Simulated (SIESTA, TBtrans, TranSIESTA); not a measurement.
# Transport through 1 layer of KF(001) between Na(100) leads, first of a series, part 2 of 2

How does the conductance change along a series of junctions, the first being 1 layer of KF(001) between Na(100) leads? The current runs along the third cell vector; the first and last atoms are layers of the leads.

SIESTA 5.4.2, TranSIESTA 5.4.2 and TBtrans 5.4.2; PBE, numerical atomic orbitals (DZP), PseudoDojo norm-conserving files converted to PSML; Green functions with half-infinite leads (the session's first sound run).

So far, conductance (G₀): step 4 (T(E) at 0 V, 15 atoms, case layers 1) 0.140; step 6 (16 atoms, case layers 2) 0.0233; step 8 (19 atoms, case layers 3) 0.00330.

## 10. Transmission at zero bias, 20 atoms, case layers 4

This step: PBE, numerical atomic orbitals (DZP), PseudoDojo norm-conserving files converted to PSML; open system by non-equilibrium Green functions (TBtrans 5.4.2).

The input, TBT.fdf:

```
TS.Voltage 0 eV
%block TBT.k
  12 0 0 0.0
  0 12 0 0.0
  0 0 1 0.0
%endblock TBT.k
%block TBT.Contour.line
  from -1.02 eV to 1.02 eV
  delta 0.04 eV
  method mid-rule
%endblock TBT.Contour.line
TBT.T.Bulk true
TBT.DOS.Gf true
TBT.T.Eig 0
TBT.Elecs.Eta 0.0001 eV
%include DEV.fdf
```

Launch:

```sh
$ OMP_NUM_THREADS=1 mpirun -n 4 tbtrans TBT.fdf > s3.tbt0.out
```

The job ended after 7.7 s (4 MPI ranks of Arm Neoverse V2, shared host; peak memory 0.19 GiB).

One spin. Table of transmission by energy, zero at the Fermi level:

energy (eV), log10 transmission and a bar from the least value:
```
   -1.000       -4.3 
   -0.960       -4.2 
   -0.880       -4.2 #
   -0.840       -4.1 #
   -0.800       -4.1 #
   -0.720       -4.0 ##
   -0.680       -4.0 ##
   -0.640       -4.0 ###
   -0.560       -3.9 ###
   -0.520       -3.9 ####
   -0.440       -3.8 #####
   -0.400       -3.7 #####
   -0.360       -3.7 #####
   -0.280       -3.6 ######
   -0.240       -3.5 #######
   -0.200       -3.5 #######
   -0.120       -3.4 ########
   -0.080       -3.3 #########
   -0.040       -3.3 #########
    0.000       -3.2 ##########
    0.040       -3.2 ##########
    0.080       -3.1 ###########
    0.120       -3.0 ############
    0.200       -2.9 #############
    0.240       -2.8 ##############
    0.280       -2.7 ###############
    0.360       -2.6 ################
    0.400       -2.5 #################
    0.440       -2.4 ##################
    0.520       -2.2 ####################
    0.560       -2.1 #####################
    0.640       -1.8 #######################
    0.680       -1.7 ########################
    0.720       -1.6 #########################
    0.800       -1.4 ###########################
    0.840       -1.3 ############################
    0.880       -1.3 #############################
    0.960       -1.2 ##############################
    1.000       -1.1 ##############################
```

The conductance is 6.2e-4 G0, 0.0044 times that of the case layers 1. The thermopower is negative, since T(E) rises through the Fermi level. By hand: Mott's formula S = −(π²k²T/3e) d ln T/dE has the factor 7.33 µV/K × eV at 300 K; T(−0.05 eV) = 5.11e-4 and T(+0.05 eV) = 7.28e-4 give a slope of 3.53 per eV and S ≈ -25.9 µV/K, against -26.3 from the full integral. Per area that is a resistance of 3.69 Ω µm².

## 11. Self-consistent junction, 0 V, 23 atoms, case layers 5

This step: PBE, numerical atomic orbitals (DZP), PseudoDojo norm-conserving files converted to PSML; open system by non-equilibrium Green functions (TranSIESTA 5.4.2).

System of this step: 5 layers of KF(001) between Na(100) leads. The cell holds 23 atoms: 13 Na, 5 F and 5 K. Its edges and angles: a = 4.200 Å, b = 4.200 Å, c = 40.600 Å, α = 90.0°, β = 90.0°, γ = 90.0°. Regions: left electrode layer, 4 atoms (4 Na); scattering region, 15 atoms (5 Na, 5 F and 5 K); right electrode layer, 4 atoms (4 Na). The structure's axis is c.

Changed here: layers 5.

The input, DEV.fdf:

```
SystemLabel DEV
NumberOfAtoms 23
NumberOfSpecies 3
%block ChemicalSpeciesLabel
  1 11 Na
  2 9 F
  3 19 K
%endblock ChemicalSpeciesLabel
LatticeConstant 1.0 Ang
%block LatticeVectors
  4.200000 0.000000 0.000000
  0.000000 4.200000 0.000000
  0.000000 0.000000 40.600000
%endblock LatticeVectors
AtomicCoordinatesFormat Ang
%block AtomicCoordinatesAndAtomicSpecies
  0.000000 0.000000 1.050000 1
  2.100000 2.100000 3.150000 1
  0.000000 0.000000 5.250000 1
  2.100000 2.100000 7.350000 1
  0.000000 0.000000 9.450000 1
  2.100000 2.100000 11.550000 1
  2.100000 2.100000 14.050000 2
  0.000000 0.000000 14.050000 3
  0.000000 0.000000 16.650000 2
  2.100000 2.100000 16.650000 3
  2.100000 2.100000 19.250000 2
  0.000000 0.000000 19.250000 3
  0.000000 0.000000 21.850000 2
  2.100000 2.100000 21.850000 3
  2.100000 2.100000 24.450000 2
  0.000000 0.000000 24.450000 3
  2.100000 2.100000 26.950000 1
  0.000000 0.000000 29.050000 1
  2.100000 2.100000 31.150000 1
  0.000000 0.000000 33.250000 1
  2.100000 2.100000 35.350000 1
  0.000000 0.000000 37.450000 1
  2.100000 2.100000 39.550000 1
%endblock AtomicCoordinatesAndAtomicSpecies
XC.Functional GGA
XC.Authors PBE
PAO.BasisSize DZP
PAO.EnergyShift 0.01 Ry
PAO.SplitNorm 0.15
Mesh.Cutoff 300 Ry
ElectronicTemperature 300 K
Spin non-polarized
MaxSCFIterations 200
SCF.MustConverge true
SCF.DM.Tolerance 0.002
SCF.H.Tolerance 0.03 eV
TS.SCF.DM.Tolerance 0.0001
TS.SCF.H.Tolerance 2.205e-04 Ry
SCF.Mixer.Method Pulay
SCF.Mixer.Weight 0.05
SCF.Mixer.History 10
WriteMullikenPop 1
%block kgrid.MonkhorstPack
  6 0 0 0.0
  0 6 0 0.0
  0 0 2 0.0
%endblock kgrid.MonkhorstPack
%block TS.Elecs
  Left
  Right
%endblock TS.Elecs
%block TS.Elec.Left
  HS ELEC.TSHS
  DM-init bulk
  chemical-potential Left
  semi-inf-direction -A3
  electrode-position 1
  bulk true
  Eta 0.0001 eV
  Out-of-core true
  tbt.Out-of-core false
%endblock TS.Elec.Left
%block TS.Elec.Right
  HS ELEC.TSHS
  DM-init bulk
  chemical-potential Right
  semi-inf-direction +A3
  electrode-position end -1
  bulk true
  Eta 0.0001 eV
  Out-of-core true
  tbt.Out-of-core false
%endblock TS.Elec.Right
%block TS.ChemPots
  Left
  Right
%endblock TS.ChemPots
%block TS.ChemPot.Left
  mu V/2
  contour.eq
    begin
      C-Left
      T-Left
    end
%endblock TS.ChemPot.Left
%block TS.Contour.C-Left
  part circle
  from -80.0 eV + V/2 to -10 kT + V/2
  points 40
  method g-legendre
%endblock TS.Contour.C-Left
%block TS.Contour.T-Left
  part tail
  from prev to inf
  points 10
  method g-fermi
%endblock TS.Contour.T-Left
%block TS.ChemPot.Right
  mu -V/2
  contour.eq
    begin
      C-Right
      T-Right
    end
%endblock TS.ChemPot.Right
%block TS.Contour.C-Right
  part circle
  from -80.0 eV - V/2 to -10 kT - V/2
  points 40
  method g-legendre
%endblock TS.Contour.C-Right
%block TS.Contour.T-Right
  part tail
  from prev to inf
  points 10
  method g-fermi
%endblock TS.Contour.T-Right
TS.Elecs.Neglect.Principal true
TS.Contours.Eq.Pole 2.5 eV
%block TS.Contours.nEq
  neq
%endblock TS.Contours.nEq
%block TS.Contour.nEq.neq
  part line
  from -|V|/2 - 5 kT to |V|/2 + 5 kT
  delta 0.02 eV
  method mid-rule
%endblock TS.Contour.nEq.neq
Diag.ParallelOverK true
SaveElectrostaticPotential true
DM.UseSaveDM true
SolutionMethod transiesta
TS.Voltage 0 eV
TS.SCF.dQ.Converge false
TS.Contours.nEq.Eta 0.005 eV
```

Launch:

```sh
$ OMP_NUM_THREADS=1 mpirun -n 4 siesta DEV.fdf > s4.scf0.out
```

Run time: 3.7 min. Hardware: 4 MPI ranks; peak memory 1.2 GiB.

The open region is not held to a fixed charge; it ends 0.0025 electron under neutrality, which is small.

## 12. Transmission at zero bias, 23 atoms, case layers 5

This step: PBE, numerical atomic orbitals (DZP), PseudoDojo norm-conserving files converted to PSML; open system by non-equilibrium Green functions (TBtrans 5.4.2).

TBT.fdf is that of step 10.

Launch:

```sh
$ OMP_NUM_THREADS=1 mpirun -n 4 tbtrans TBT.fdf > s4.tbt0.out
```

Elapsed: 8.5 s, on 4 MPI ranks; peak memory 0.19 GiB.

One spin. The transmission by energy, zero at the Fermi level:

| energy (eV) | transmission |
| --- | --- |
| -1.000 | 7.2e-6 |
| -0.960 | 7.8e-6 |
| -0.880 | 9.0e-6 |
| -0.840 | 9.7e-6 |
| -0.800 | 1.1e-5 |
| -0.720 | 1.3e-5 |
| -0.680 | 1.4e-5 |
| -0.640 | 1.5e-5 |
| -0.560 | 1.9e-5 |
| -0.520 | 2.1e-5 |
| -0.440 | 2.6e-5 |
| -0.400 | 3.0e-5 |
| -0.360 | 3.4e-5 |
| -0.280 | 4.4e-5 |
| -0.240 | 5.1e-5 |
| -0.200 | 5.8e-5 |
| -0.120 | 8.0e-5 |
| -0.080 | 9.4e-5 |
| -0.040 | 1.1e-4 |
| 0.000 | 1.3e-4 |
| 0.040 | 1.6e-4 |
| 0.080 | 1.9e-4 |
| 0.120 | 2.4e-4 |
| 0.200 | 3.7e-4 |
| 0.240 | 4.6e-4 |
| 0.280 | 5.9e-4 |
| 0.360 | 0.00102 |
| 0.400 | 0.00137 |
| 0.440 | 0.00188 |
| 0.520 | 0.00382 |
| 0.560 | 0.00563 |
| 0.640 | 0.0127 |
| 0.680 | 0.0187 |
| 0.720 | 0.0264 |
| 0.800 | 0.0452 |
| 0.840 | 0.0531 |
| 0.880 | 0.0591 |
| 0.960 | 0.0635 |
| 1.000 | 0.0654 |

The conductance is 1.4e-4 G0, 9.7e-4 times that of the case layers 1. The thermopower is negative, since T(E) rises through the Fermi level. Per area that is a resistance of 16.7 Ω µm².

## 13. Self-consistent junction, 0 V, 24 atoms, case layers 6

This step: PBE, numerical atomic orbitals (DZP), PseudoDojo norm-conserving files converted to PSML; open system by non-equilibrium Green functions (TranSIESTA 5.4.2).

System of this step: 6 layers of KF(001) between Na(100) leads. The cell holds 24 atoms: 12 Na, 6 F and 6 K. Its edges and angles: a = 4.200 Å, b = 4.200 Å, c = 41.100 Å, α = 90.0°, β = 90.0°, γ = 90.0°. Regions: left electrode layer, 4 atoms (4 Na); scattering region, 16 atoms (4 Na, 6 F and 6 K); right electrode layer, 4 atoms (4 Na). The structure's axis is c.

Changed here: layers 6.

DEV.fdf: that of step 11 with these lines changed.

```diff
@@ -1,3 +1,3 @@
 SystemLabel DEV
-NumberOfAtoms 23
+NumberOfAtoms 24
 NumberOfSpecies 3
@@ -12,3 +12,3 @@
   0.000000 4.200000 0.000000
-  0.000000 0.000000 40.600000
+  0.000000 0.000000 41.100000
 %endblock LatticeVectors
@@ -32,9 +32,10 @@
   0.000000 0.000000 24.450000 3
-  2.100000 2.100000 26.950000 1
-  0.000000 0.000000 29.050000 1
-  2.100000 2.100000 31.150000 1
-  0.000000 0.000000 33.250000 1
-  2.100000 2.100000 35.350000 1
-  0.000000 0.000000 37.450000 1
-  2.100000 2.100000 39.550000 1
+  0.000000 0.000000 27.050000 2
+  2.100000 2.100000 27.050000 3
+  0.000000 0.000000 29.550000 1
+  2.100000 2.100000 31.650000 1
+  0.000000 0.000000 33.750000 1
+  2.100000 2.100000 35.850000 1
+  0.000000 0.000000 37.950000 1
+  2.100000 2.100000 40.050000 1
 %endblock AtomicCoordinatesAndAtomicSpecies
```

Launch:

```sh
$ OMP_NUM_THREADS=1 mpirun -n 4 siesta DEV.fdf > s5.scf0.out
```

The job ended after 73 s (4 MPI ranks; peak memory 1.2 GiB).

The open region is not held to a fixed charge; it ends 0.014 electron over neutrality, which is small.

## 14. T(E) at 0 V, 24 atoms, case layers 6

This step: PBE, numerical atomic orbitals (DZP), PseudoDojo norm-conserving files converted to PSML; open system by non-equilibrium Green functions (TBtrans 5.4.2).

TBT.fdf is that of step 12.

Launch:

```sh
$ OMP_NUM_THREADS=1 mpirun -n 4 tbtrans TBT.fdf > s5.tbt0.out
```

Wall time 9 s (4 MPI ranks); peak memory 0.2 GiB.

One spin. Transmission against energy, zero at the Fermi level:

energy (eV), log10 transmission and a bar from the least value:
```
   -1.000       -6.3 
   -0.960       -6.2 
   -0.880       -6.1 #
   -0.840       -6.1 #
   -0.800       -6.0 #
   -0.720       -5.9 ##
   -0.680       -5.9 ##
   -0.640       -5.8 ###
   -0.560       -5.7 ###
   -0.520       -5.6 ####
   -0.440       -5.5 #####
   -0.400       -5.4 #####
   -0.360       -5.3 ######
   -0.280       -5.1 #######
   -0.240       -5.1 #######
   -0.200       -5.0 ########
   -0.120       -4.8 #########
   -0.080       -4.7 #########
   -0.040       -4.6 ##########
    0.000       -4.5 ###########
    0.040       -4.3 ###########
    0.080       -4.2 ############
    0.120       -4.1 #############
    0.200       -3.8 ##############
    0.240       -3.6 ###############
    0.280       -3.5 ################
    0.360       -3.1 ##################
    0.400       -2.9 ####################
    0.440       -2.7 #####################
    0.520       -2.1 ########################
    0.560       -1.9 #########################
    0.640       -1.5 ############################
    0.680       -1.4 ############################
    0.720       -1.4 #############################
    0.760       -1.3 #############################
    0.800       -1.3 #############################
    0.840       -1.4 ############################
    0.880       -1.4 ############################
    0.960       -1.2 ##############################
    1.000       -1.1 ##############################
```

The conductance is 3.8e-5 G0, 2.7e-4 times that of the case layers 1. The thermopower is negative, since T(E) rises through the Fermi level. By hand: Mott's formula S = −(π²k²T/3e) d ln T/dE has the factor 7.33 µV/K × eV at 300 K; T(−0.05 eV) = 2.59e-5 and T(+0.05 eV) = 5.01e-5 give a slope of 6.61 per eV and S ≈ -48.5 µV/K, against -51.0 from the full integral. Per area that is a resistance of 60.6 Ω µm².

## 15. Self-consistent junction, 0 V, 27 atoms, case layers 7

This step: PBE, numerical atomic orbitals (DZP), PseudoDojo norm-conserving files converted to PSML; open system by non-equilibrium Green functions (TranSIESTA 5.4.2).

System of this step: 7 layers of KF(001) between Na(100) leads. The cell holds 27 atoms: 13 Na, 7 F and 7 K. Its edges and angles: a = 4.200 Å, b = 4.200 Å, c = 45.800 Å, α = 90.0°, β = 90.0°, γ = 90.0°. Regions: left electrode layer, 4 atoms (4 Na); scattering region, 19 atoms (5 Na, 7 F and 7 K); right electrode layer, 4 atoms (4 Na). The structure's axis is c.

Changed here: layers 7.

DEV.fdf: that of step 13 with these lines changed.

```diff
@@ -1,3 +1,3 @@
 SystemLabel DEV
-NumberOfAtoms 24
+NumberOfAtoms 27
 NumberOfSpecies 3
@@ -12,3 +12,3 @@
   0.000000 4.200000 0.000000
-  0.000000 0.000000 41.100000
+  0.000000 0.000000 45.800000
 %endblock LatticeVectors
@@ -34,8 +34,11 @@
   2.100000 2.100000 27.050000 3
-  0.000000 0.000000 29.550000 1
-  2.100000 2.100000 31.650000 1
-  0.000000 0.000000 33.750000 1
-  2.100000 2.100000 35.850000 1
-  0.000000 0.000000 37.950000 1
-  2.100000 2.100000 40.050000 1
+  2.100000 2.100000 29.650000 2
+  0.000000 0.000000 29.650000 3
+  2.100000 2.100000 32.150000 1
+  0.000000 0.000000 34.250000 1
+  2.100000 2.100000 36.350000 1
+  0.000000 0.000000 38.450000 1
+  2.100000 2.100000 40.550000 1
+  0.000000 0.000000 42.650000 1
+  2.100000 2.100000 44.750000 1
 %endblock AtomicCoordinatesAndAtomicSpecies
```

Launch:

```sh
$ OMP_NUM_THREADS=1 mpirun -n 4 siesta DEV.fdf > s6.scf0.out
```

Elapsed: 2.8 min, on 4 MPI ranks; peak memory 1.2 GiB.

The open region is not held to a fixed charge; it ends 0.0029 electron under neutrality, which is small.

## 16. T(E) at 0 V, 27 atoms, case layers 7

This step: PBE, numerical atomic orbitals (DZP), PseudoDojo norm-conserving files converted to PSML; open system by non-equilibrium Green functions (TBtrans 5.4.2).

TBT.fdf is that of step 14.

Launch:

```sh
$ OMP_NUM_THREADS=1 mpirun -n 4 tbtrans TBT.fdf > s6.tbt0.out
```

The job ended after 10 s (4 MPI ranks; peak memory 0.21 GiB).

One spin. Table of transmission by energy, zero at the Fermi level:

| energy (eV) | transmission |
| --- | --- |
| -1.000 | 9.5e-8 |
| -0.920 | 1.2e-7 |
| -0.800 | 1.7e-7 |
| -0.720 | 2.2e-7 |
| -0.600 | 3.3e-7 |
| -0.520 | 4.3e-7 |
| -0.440 | 5.8e-7 |
| -0.320 | 9.8e-7 |
| -0.240 | 1.5e-6 |
| -0.160 | 2.3e-6 |
| -0.040 | 4.9e-6 |
| 0.000 | 6.5e-6 |
| 0.040 | 8.7e-6 |
| 0.160 | 2.3e-5 |
| 0.240 | 5.0e-5 |
| 0.320 | 1.2e-4 |
| 0.440 | 6.8e-4 |
| 0.520 | 0.00342 |
| 0.600 | 0.0120 |
| 0.720 | 0.0339 |
| 0.800 | 0.0444 |
| 0.920 | 0.0373 |
| 1.000 | 0.0712 |

The conductance is 7.0e-6 G0, 5.0e-5 times that of the case layers 1. The thermopower is negative, since T(E) rises through the Fermi level. Per area that is a resistance of 327 Ω µm².

## 17. Side by side

The runs compared:

| case | conductance (G₀) | thermopower (μV/K) |
| --- | --- | --- |
| layers 1 | 0.1402 | -3.104 |
| layers 2 | 0.02328 | -7.854 |
| layers 3 | 0.003304 | -15.63 |
| layers 4 | 6.17e-4 | -26.33 |
| layers 5 | 1.37e-4 | -34.23 |
| layers 6 | 3.75e-5 | -50.95 |
| layers 7 | 6.97e-6 | -56.23 |

The runs together. Table of transmission by energy, zero at the Fermi level:

| energy (eV) | layers 1 | layers 2 | layers 3 | layers 5 | layers 6 | layers 7 |
| --- | --- | --- | --- | --- | --- | --- |
| -1.000 | 0.0914 | 0.00918 | 7.4e-4 | 7.2e-6 | 5.3e-7 | 9.5e-8 |
| -0.920 | 0.0948 | 0.00982 | 8.1e-4 | 8.4e-6 | 6.6e-7 | 1.2e-7 |
| -0.800 | 0.100 | 0.0109 | 9.2e-4 | 1.1e-5 | 9.3e-7 | 1.7e-7 |
| -0.720 | 0.104 | 0.0117 | 0.00101 | 1.3e-5 | 1.2e-6 | 2.2e-7 |
| -0.600 | 0.109 | 0.0130 | 0.00118 | 1.7e-5 | 1.8e-6 | 3.3e-7 |
| -0.520 | 0.113 | 0.0139 | 0.00132 | 2.1e-5 | 2.4e-6 | 4.3e-7 |
| -0.400 | 0.119 | 0.0156 | 0.00158 | 3.0e-5 | 4.0e-6 | 6.8e-7 |
| -0.320 | 0.123 | 0.0168 | 0.00180 | 3.8e-5 | 5.9e-6 | 9.8e-7 |
| -0.200 | 0.129 | 0.0189 | 0.00221 | 5.8e-5 | 1.1e-5 | 1.8e-6 |
| -0.120 | 0.133 | 0.0205 | 0.00257 | 8.0e-5 | 1.7e-5 | 2.9e-6 |
| 0.000 | 0.140 | 0.0232 | 0.00328 | 1.3e-4 | 3.5e-5 | 6.5e-6 |
| 0.120 | 0.148 | 0.0265 | 0.00428 | 2.4e-4 | 8.3e-5 | 1.7e-5 |
| 0.200 | 0.153 | 0.0290 | 0.00518 | 3.7e-4 | 1.6e-4 | 3.4e-5 |
| 0.320 | 0.161 | 0.0334 | 0.00706 | 7.7e-4 | 4.9e-4 | 1.2e-4 |
| 0.400 | 0.168 | 0.0368 | 0.00881 | 0.00137 | 0.00127 | 3.6e-4 |
| 0.480 | 0.175 | 0.0407 | 0.0111 | 0.00265 | 0.00405 | 0.00143 |
| 0.600 | 0.189 | 0.0475 | 0.0162 | 0.00846 | 0.0196 | 0.0120 |
| 0.720 | 0.210 | 0.0557 | 0.0241 | 0.0264 | 0.0438 | 0.0339 |
| 0.800 | 0.212 | 0.0619 | 0.0317 | 0.0452 | 0.0488 | 0.0444 |
| 0.840 | 0.224 | 0.0654 | 0.0362 | 0.0531 | 0.0437 | 0.0365 |
| 0.880 | 0.222 | 0.0686 | 0.0414 | 0.0591 | 0.0427 | 0.0332 |
| 1.000 | 0.212 | 0.0801 | 0.0605 | 0.0654 | 0.0793 | 0.0712 |

## 18. The series

This step: conductance over a series of junctions (SIESTA post-processed).

The members are gathered to read the trend.

Table of conductance by layers:

| layers | conductance (G0 = 2e²/h, a cell) |
| --- | --- |
| 1.00 | 0.140 |
| 2.00 | 0.0233 |
| 3.00 | 0.00330 |
| 4.00 | 6.2e-4 |
| 5.00 | 1.4e-4 |
| 6.00 | 3.8e-5 |
| 7.00 | 7.0e-6 |

## 19. What came out

* conductance, layers 1: 0.140 G₀
* conductance, layers 7: 7.0e-6 G₀

What this shows: The conductance goes from 0.140 to 7.0e-6 G0 as the number of layers goes from 1 to 7, falling at every step. Past the first member it decays as exp(−βx) with β = 1.59 per layer, though the points scatter about that line. By hand from the second and last members: ln(0.0233 / 7.0e-6) / (7 − 2) = 1.62. In the case layers 1 the junction passes 11 % of what the lead's channels allow. The geometry stands as built, unrelaxed. The transverse mesh and the energy step were not refined, so the conductance is not shown to be converged. TranSIESTA warns that the electrodes have fewer than the 20 k-points along the current that it recommends. The barrier is strained to the lead's lattice, with one termination and registry; semilocal functionals give it too small a gap. Of the session's 25 records, 9 are not shown: repeated electrode runs and relaxations, cycles of the same form as earlier ones, some side tests of settings, or summaries that rest on unsound runs.

[Logs are printed without paths, hosts, clocks, repeated set-up lines and the standing remarks that a program may print on its own settings, such as how far it seeks lower states.]

[Hosts, paths, dates, database ids (printed as entryN), source tags and the programs' standing remarks are cut or masked in the printed files.]
